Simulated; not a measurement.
**BaCuAgS2 (built on the sites of a database entry of BaAg2S2): following an unstable mode**

Which phase does BaCuAgS2 (built on the sites of a database entry of BaAg2S2) fall into along its unstable mode, and how much energy does it gain?

Program: an electronic-structure code. Level of theory: DFT PBEsol, scalar-relativistic, plane waves, PAW. Results are calculated unless marked as measured.

Report form: the programs' logs are mostly left out.

The structure was built from a prototype and need not be the compound's stable phase.

## Step 1: The structure

The structure is trigonal, space group P3m1 (No. 156). The conventional cell has a = 4.173 Å, b = 4.173 Å, c = 7.039 Å, α = 90.00°, β = 90.00°, γ = 120.00°. Nearest to Ba lie 6 S at 3.06 to 3.10 Å. Nearest to Ag lie 4 S at 2.51 to 2.52 Å. Nearest to Cu lie 4 S at 2.45 to 2.53 Å. Nearest to S lie 1 Ag at 2.52 Å and 3 Cu at 2.53 Å and 3 Ba at 3.06 Å. Nearest to S lie 1 Cu at 2.45 Å and 3 Ag at 2.51 Å and 3 Ba at 3.10 Å. Farther neighbours and most contacts between anions are not listed.

## Step 2: The dispersion

The cell comes from relaxations at this level that are not shown. The mesh has a single point along some directions, so zone-edge points there are not solved. Linear response on a 2×2×1 q mesh gives force constants as far as a supercell of that size would, and the tensors from the zone-centre run are typed in so that the long-range dipole term is interpolated apart.

File input.yaml:

```yaml
crystal:
  lattice:
    - [4.1732837982, 2.7775e-06, 0.0]
    - [-2.0866443044, 3.6141683977, 0.0]
    - [0.0, 0.0, 7.039473166]
  atoms:
    - { symbol: Ba, position: [0.0, 0.0, 0.0010025485] }
    - { symbol: Ag, position: [0.3333333333, 0.6666666667, 0.6270319619] }
    - { symbol: Cu, position: [0.6666666667, 0.3333333333, 0.3774962141] }
    - { symbol: S, position: [0.3333333333, 0.6666666667, 0.2695753171] }
    - { symbol: S, position: [0.6666666667, 0.3333333333, 0.7248939584] }
kpoints:
  mp_grid: { grid: [6, 6, 4] }
hamiltonian:
  xc: pbesol
scf:
  occupations: { method: fixed }
output:
  eigenvalues: true
phonons:
  method: dfpt
  qmesh: [2, 2, 1]
  temperatures: { t_max: 1000, t_step: 50 }
  qpath:
    path:
      - [[0.0, 0.0, 0.0], [0.5, 0.0, 0.0], [0.33333333, 0.33333333, 0.0], [0.0, 0.0, 0.0], [0.0, 0.0, 0.5], [0.5, 0.0, 0.5], [0.33333333, 0.33333333, 0.5], [0.0, 0.0, 0.5]]
      - [[0.5, 0.0, 0.5], [0.5, 0.0, 0.0]]
      - [[0.33333333, 0.33333333, 0.5], [0.33333333, 0.33333333, 0.0]]
    npoints: 10
  non_analytic_term:
    high_frequency_dielectric_tensor: [[8.7176, 0.0, 0.0], [0.0, 8.7176, 0.0], [0.0, 0.0, 8.8091]]
    born_effective_charges:
      - { species: Ba, tensor: [[2.5207, 0.0, 0.0], [0.0, 2.5207, 0.0], [0.0, 0.0, 3.6544]] }
      - { species: Ag, tensor: [[1.0629, 0.0, 0.0], [0.0, 1.0629, 0.0], [0.0, 0.0, 0.5343]] }
      - { species: Cu, tensor: [[1.1777, 0.0, 0.0], [0.0, 1.1777, 0.0], [0.0, 0.0, 0.7022]] }
      - { species: S, tensor: [[-2.48, 0.0, 0.0], [0.0, -2.48, 0.0], [0.0, 0.0, -2.4242]] }
      - { species: S, tensor: [[-2.2814, 0.0, 0.0], [0.0, -2.2814, 0.0], [0.0, 0.0, -2.4667]] }
    source: "zone-centre run at this cell"
```

Launch:

```console
> dft run input.yaml --threads 8 --pin off --max-ram 14336MiB --backend cpu --events-out ev --progress --plain --runs-dir out
```

Run time: 88 s. Hardware: 8 threads of Arm Neoverse V2, shared host; peak memory 1.2 GiB; 11 min of CPU time.

Numbers from this step:

* gap on the k-mesh: 0.8037 eV
* volume per atom: 21.24 Å³
* sum-rule residual before enforcement: 3.67e-5 eV/Å²
* point group: 3m
* highest optical mode at the zone centre (no LO-TO term): 288.1 cm⁻¹
* lowest optical zone-centre mode: -22.1 cm⁻¹
* lowest mode on the q mesh (acoustic modes at Γ apart): -30.79 cm⁻¹
* highest frequency at a solved wavevector (no LO-TO term at Γ): 294.3 cm⁻¹

Frequencies (cm⁻¹) solved at each irreducible wavevector; negative means imaginary. Frequencies by wavevector, by row:

```csv
q in reciprocal lattice units,star,mode 1,mode 2,mode 3,mode 4,mode 13,mode 14,mode 15
0 0 0,1,-22.1,-22.1,0,0,232.2,232.2,288.1
0 -0.5 0,3,-30.8,37.6,53.3,62.9,260.1,266,294.3
```

Symmetry leaves 2 wavevectors to solve. The lowest mode among them, the acoustic zeros apart, lies at q = (0, -0.5, 0) and is imaginary, 30.8i cm⁻¹, so the energy falls along it.

## Step 3: The mode frozen in, largest atomic shift 0 Å

The mode followed lies at Γ with frequency 22.1i cm⁻¹ and is 2-fold degenerate, one of the unstable modes though not the softest. At small amplitude the distorted cell has space group no. 8 by a symmetry search on the positions. The undistorted cell that holds it gives the zero of energy on the same k mesh.

input.yaml, the sections that differ from step 2:

```yaml
scf:
  occupations: { method: gaussian, width: 0.02 }
output:
  forces: true
  stress: true
  eigenvalues: true
# crystal, kpoints, hamiltonian: as in step 2
# phonons: removed
```

Wall time 1.6 s (8 threads); peak memory 0.51 GiB; 11 s of CPU time.

Numbers from this step:

| Item | Value |
| --- | --- |
| pressure | -0.002151 GPa |
| energy from the undistorted cell | 0 meV/atom |

At this level the gap is 0.80 eV on the k-mesh of the self-consistent run, which can miss the band edges.

## Step 4: The mode frozen in, largest atomic shift 0.22 Å

The atoms are moved along the unstable eigenvector, the largest shift by 0.22 Å, with the cell fixed.

input.yaml, the sections that differ from step 3:

```yaml
crystal:
  lattice:
    - [4.1732837982, 2.7775e-06, 0.0]
    - [-2.0866443044, 3.6141683977, 0.0]
    - [0.0, 0.0, 7.039473166]
  atoms:
    - { symbol: Ba, position: [-0.0096148822, 0.0096148822, 0.0010025485] }
    - { symbol: Ag, position: [0.3340117651, 0.6659882349, 0.6270319619] }
    - { symbol: Cu, position: [0.6971024255, 0.3028975745, 0.3774962141] }
    - { symbol: S, position: [0.3180650282, 0.6819349718, 0.2695753171] }
    - { symbol: S, position: [0.6605104859, 0.3394895141, 0.7248939584] }
# kpoints, hamiltonian, scf, output: as in step 3
```

It took 2.9 s on 8 threads; peak memory 0.55 GiB; 21 s of CPU time.

Numbers from this step:

- pressure: 0.5931 GPa
- gap on the k-mesh: 0.8962 eV
- energy from the undistorted cell: -1.708 meV/atom

The energy, extrapolated to zero smearing, is -1.71 meV/atom against the undistorted cell.

The run ends at a pressure of 0.59 GPa, with forces up to 0.10 eV/Å.

## Step 5: Energy along the mode, all amplitudes (two of the runs are shown above)

An imaginary frequency means negative curvature, so the energy should fall and then rise again as anharmonic terms take over.

Numbers from this step:

```
depth at the lowest point sampled  : 1.708 meV/atom
largest atomic shift at that point : 0.22 Å
```

Table of energy from the parent by largest shift of an atom, one sign:

```csv
"largest shift of an atom, one sign (Å)",energy from the parent (meV/atom)
0.000,0
0.040,-0.047
0.080,-0.242
0.140,-0.824
0.220,-1.71
0.320,-1.44
0.450,4.54
```

Displacement at unit largest shift by atom:

```csv
atom,x (Å),y (Å),z (Å),size
Ba1,-0.274,0.158,0.000,0.316
Ag2,0.019,-0.011,0.000,0.022
Cu3,0.866,-0.500,0.000,1.000
S4,-0.434,0.251,0.000,0.501
S5,-0.175,0.101,0.000,0.202
```

The lowest of the steps tried is at 0.22 Å, 1.71 meV/atom below the parent; the bottom of the well need not coincide with a step.

## Step 6: Relaxation from the frozen mode

Starting from the lowest point found, all atoms and the cell are let go, so that strain and other modes of the same symmetry can join in.

input.yaml: that of step 4 with these lines changed.

```diff
@@ -16,3 +16,3 @@
 scf:
-  occupations: { method: gaussian, width: 0.02 }
+  occupations: { method: fixed }
 output:
@@ -21 +21,6 @@
   eigenvalues: true
+relax:
+  adjacent_minimum: "off"
+  f_tol: 0.002
+  max_steps: 120
+  cell: { stress_tol: 0.03 }
```

The job ended after 37 s (8 threads; peak memory 0.62 GiB).

Step by step:

```csv
step,energy less that of the first step (eV),largest force component (eV/Å),pressure (GPa),volume (Å³)
1,0.0000,0.0976,0.59,106.18
2,-0.0312,0.2525,-0.09,107.46
3,-0.0758,0.3065,0.18,107.82
4,-0.1573,0.2743,0.42,108.86
5,-0.2087,0.1267,-0.02,109.65
6,-0.2151,0.0875,-0.07,110.21
7,-0.2196,0.0222,0.05,109.90
8,-0.2197,0.0049,-0.01,109.95
9,-0.2198,0.0011,0.00,109.93
10*,-0.2213,0.0012,0.04,109.93
11,-0.2213,0.0017,-0.01,110.03
12*,-0.2213,0.0017,-0.01,110.03
```

Relaxation steps marked * repeat the geometry before them on a plane-wave basis chosen anew for their cell, so energy and pressure can jump there.

Forces are held to the 2 operations that the run works with; a distortion that breaks them can't arise in this run.

```csv
cell as run,before,after,change
a (Å),4.173,4.418,+5.9 %
b (Å),4.173,4.418,+5.9 %
c (Å),7.039,6.920,-1.7 %
α (°),90.00,93.88,+4.3 %
β (°),90.00,86.12,-4.3 %
γ (°),120.00,125.20,+4.3 %
volume (Å³/atom),21.24,22.01,+3.6 %
```

The atoms that moved most (Å, as changes of fractional coordinates times the final cell):

```csv
atom,dx,dy,dz,length
Ag2,0.323,-0.186,-0.203,0.424
S4,-0.344,0.199,-0.060,0.402
Cu3,0.095,-0.055,0.193,0.222
Ba1,-0.128,0.074,0.008,0.148
S5,0.055,-0.032,0.061,0.088
```

The relaxed structure:

```xyz
5
Lattice="4.4108 -0.1990 0.1422 -2.3778 3.7203 -0.1422 0.2399 -0.1385 6.9141" Properties=species:S:1:pos:R:3 pbc="T T T"
Ba   -0.1934    0.1116    0.0125
Ag    0.3629    2.1380    4.0852
Cu    2.5402    0.8809    2.8591
S    -0.4980    2.6351    1.7522
S     2.3347    0.9996    5.1191
```

Numbers from this step:

```
pressure          : -0.007217 GPa
gap on the k-mesh : 1.134 eV
volume per atom   : 22.01 Å³
```

The distorted start has space group Cm; the relaxation ends in Cm.

## Step 7: The new phase in its own primitive cell

The relaxed structure is symmetrised, reduced to its primitive cell and relaxed tightly, as its phonons need.

input.yaml, the sections that differ from step 6:

```yaml
crystal:
  lattice:
    - [3.9219817957, -2.0330212258, 0.0]
    - [3.9219817957, 2.0330212258, 0.0]
    - [-0.5276339001, 0.0, 6.8994687225]
  atoms:
    - { symbol: Ba, position: [0.0285908072, 0.0285908072, 0.002983837] }
    - { symbol: Ag, position: [0.6173312667, 0.6173312667, 0.595684195] }
    - { symbol: Cu, position: [0.2898560276, 0.2898560276, 0.4048785287] }
    - { symbol: S, position: [0.7323956438, 0.7323956438, 0.2629924785] }
    - { symbol: S, position: [0.3317514322, 0.3317514322, 0.7334609607] }
relax:
  adjacent_minimum: "off"
  f_tol: 0.001
  max_steps: 60
  cell: { stress_tol: 0.01 }
# kpoints, hamiltonian, scf, output: as in step 6
```

Elapsed: 12 s, on 8 threads; peak memory 0.62 GiB.

Little changed from the start: no atom moved by 0.005 Å and no cell edge by 0.1 %.

Numbers from this step:

```yaml
pressure: -5.16e-5 GPa
volume_per_atom: 22.00 Å³
direct_gap_on_mesh: 1.226 eV
```

The largest force component left is 0.47 meV/Å and the pressure is 0.000 GPa, within the tolerances set. The cell now holds 22.00 Å³/atom.

## Step 8: Modes of the new phase

A relaxed structure may still be a saddle point, so its zone-centre modes are computed. The response to a homogeneous field gives the Born charges and the dielectric tensor.

File input.yaml:

```yaml
crystal:
  lattice:
    - [3.9219786394, -2.0329228323, 2.79014e-05]
    - [3.9219786394, 2.0329228323, 2.79014e-05]
    - [-0.5275843919, 0.0, 6.8990669102]
  atoms:
    - { symbol: Ba, position: [0.028567976, 0.028567976, 0.0030266049] }
    - { symbol: Ag, position: [0.6173218455, 0.6173218455, 0.595672537] }
    - { symbol: Cu, position: [0.2898743815, 0.2898743815, 0.4048716777] }
    - { symbol: S, position: [0.7323770677, 0.7323770677, 0.2629659057] }
    - { symbol: S, position: [0.3317839068, 0.3317839068, 0.7334632746] }
kpoints:
  mp_grid: { grid: [6, 6, 4] }
hamiltonian:
  xc: pbesol
scf:
  occupations: { method: fixed }
output:
  eigenvalues: true
phonons:
  method: dfpt
  dielectric: true
  rigid_motions: translations
```

Elapsed: 2.2 min, on 8 threads; peak memory 1.9 GiB.

This step gave:

```yaml
sum_rule_residual_before_enforcement: 3.19e-4 eV/Å²
miss_of_the_charge_sum_rule: 0.004958 e
estimated_error_of_the_dielectric_tensor: 0.03278
estimated_error_of_the_born_charges: 0.03434 e
point_group: m
highest_optical_mode_at_the_zone_centre_no_lo_to_term: 307.9 cm⁻¹
lowest_optical_zone_centre_mode: 60.8 cm⁻¹
mean_high_frequency_dielectric_constant: 7.750
largest_born_charge_third_of_the_trace: 2.918 e
mean_static_dielectric_constant: 13.13
top_of_the_zone_centre_spectrum_with_the_field: 309.0 cm⁻¹
```

Without the LO-TO term. Patterns of degenerate modes are one choice out of their space. The modes at Γ (shares of kinetic energy by element, %):

```csv
mode,frequency (cm⁻¹),symmetry,Ba %,Ag %,Cu %,S %
1,0.0,acoustic,37,29,17,17
2,0.0,acoustic,37,29,17,17
3,0.0,acoustic,37,29,17,17
4,60.8,A',26,59,9,6
5,62.1,A'',31,65,0,4
6,84.3,A'',12,5,61,21
7,88.8,A',26,12,61,1
8,111.2,A',18,52,21,9
9,137.4,A',47,1,43,10
10,142.0,A'',19,1,0,79
11,186.3,A',5,0,7,87
12,205.5,A',4,6,9,81
13,243.0,A',2,12,12,75
14,278.2,A'',1,0,21,78
15,307.9,A',0,1,4,96
```

Displacements in mode 4 (60.8 cm⁻¹), the largest set to 1:
```
Ba1 -0.78  0.00 -0.24
Ag2  1.00  0.00  0.95
Cu3  0.26  0.00 -0.65
S4  -0.55  0.00 -0.32
S5   0.02  0.00 -0.54
```

Displacements in mode 11 (186.3 cm⁻¹), the largest set to 1:
```
Ba1 -0.11  0.00  0.03
Ag2  0.00  0.00  0.04
Cu3 -0.17  0.00 -0.13
S4   1.00  0.00  0.06
S5  -0.18  0.00 -0.06
```

Optical modes at the zone centre, without and with the macroscopic field of the longitudinal modes; each column is sorted by frequency, so a row need not hold one and the same mode. Modes with and without the field, by row:

```csv
rank among optical modes,no field (cm⁻¹),"q along (1, 0, 0) (cm⁻¹)","q along (0, 1, 0) (cm⁻¹)","q along (0, 0, 1) (cm⁻¹)"
1,60.8,60.9,60.8,61.8
2,62.1,62.1,63.1,62.1
3,84.3,84.3,84.4,84.3
4,88.8,90,88.8,89
5,111.2,114.8,111.2,111.4
6,137.4,138.3,137.4,142
7,142,142,176,148.7
8,186.3,191.3,186.3,186.3
9,205.5,225.9,205.5,212.8
10,243,256.2,243,276
11,278.2,278.2,294.9,278.2
12,307.9,308.7,307.9,309
```

Born charge (rows field, columns displacement) (e), principal values of the symmetric part by kind of site:

```csv
atom,atoms with these values,low,middle,high,mean
Ba1,1,2.46,2.73,3.56,2.92
Ag2,1,0.54,0.98,0.99,0.83
Cu3,1,0.19,0.55,0.94,0.56
S4,1,-2.26,-2.25,-1.79,-2.10
S5,1,-2.47,-2.14,-2.04,-2.21
```

In full for Ag2:

```
 0.97  0.00 -0.07
 0.00  0.99  0.00
-0.02  0.00  0.54
```

High-frequency dielectric tensor:

```
7.27 0.00 0.05
0.00 8.03 0.00
0.05 0.00 7.95
```

Static dielectric tensor (ions relaxed, fixed cell):

```
11.50  0.00  0.60
 0.00 14.36  0.00
 0.60  0.00 13.51
```

Transverse modes. Lines of the infrared spectrum (strongest = 100):

```csv
position (cm⁻¹),relative intensity
61,1.5
62,1.5
84,0.3
89,2.8
111,7.9
137,35
142,81
186,29
206,85
243,100
278,50
308,4.0
```

Before it was imposed, the acoustic sum rule was missed by 3.2e-4 eV/Å² and the charge sum rule by 0.0050 e. Small misses are needed for a sound result but don't prove that mesh and cutoff are converged. The lowest optical mode is real, 60.8 cm⁻¹.

The log warns of the k mesh: “the force constants stand on the 6×6×4 k-mesh, whose period is 10.91 times the interband length at k = (0.0000, 0.0000, 0.0000), direct gap 1.226 eV, under 14: take them and everything formed from them as unconverged”.

## Step 9: Results

```json
{"unstable mode of the parent": "q = (0, 0, 0), 22i cm⁻¹", "depth at the lowest point sampled": "1.71 meV/atom", "largest atomic shift at that point": "0.22 Å", "space group reached (within 0.01 Å)": "Cm", "energy gained over the parent (first relaxation, on the mesh of the frozen mode)": "46.0 meV/atom", "volume per atom, phase reached": "22.0 Å³", "gap on the k-mesh, phase reached": "1.13 eV", "lowest optical zone-centre mode, phase reached": "60.8 cm⁻¹", "highest optical mode at the zone centre (no LO-TO term), phase reached": "308 cm⁻¹"}
```

Along this mode the structure falls into Cm, 46.0 meV/atom below the parent. At the parent's cell the well is 1.708 meV/atom deep on the steps tried, with its lowest point at a shift of 0.22 Å. Relaxing atoms and cell changes the gain by +44.27 meV/atom against the lowest step (energies at zero smearing). Most of the total comes from this relaxation. The new phase has no imaginary mode at the zone centre of its cell; other wavevectors were not checked. Of the 3 patterns followed to their end from this parent, this one reaches the lowest energy. Each path keeps the symmetry of its pattern, so a lower phase may lie along a pattern not tried. With the field response the log warns that the k mesh is coarse for the force constants too, so the frequencies may not be converged. The q mesh is too sparse to interpolate, so only the solved wavevectors are given. The program warns that the interpolation holds no quadrupole term, so branches close to Γ can be off in this crystal. Spin-orbit coupling is left out, which can matter for the heavy elements here. The starting cell was built on a prototype and not taken from a measurement, so the phase need not exist.

[Logs are printed without paths, hosts, clocks, repeated set-up lines and the standing remarks that a program may print on its own settings, such as how far it seeks lower states.]

[Hosts, paths, dates, database ids (printed as entryN), source tags and the programs' standing remarks are cut or masked in the printed files.]
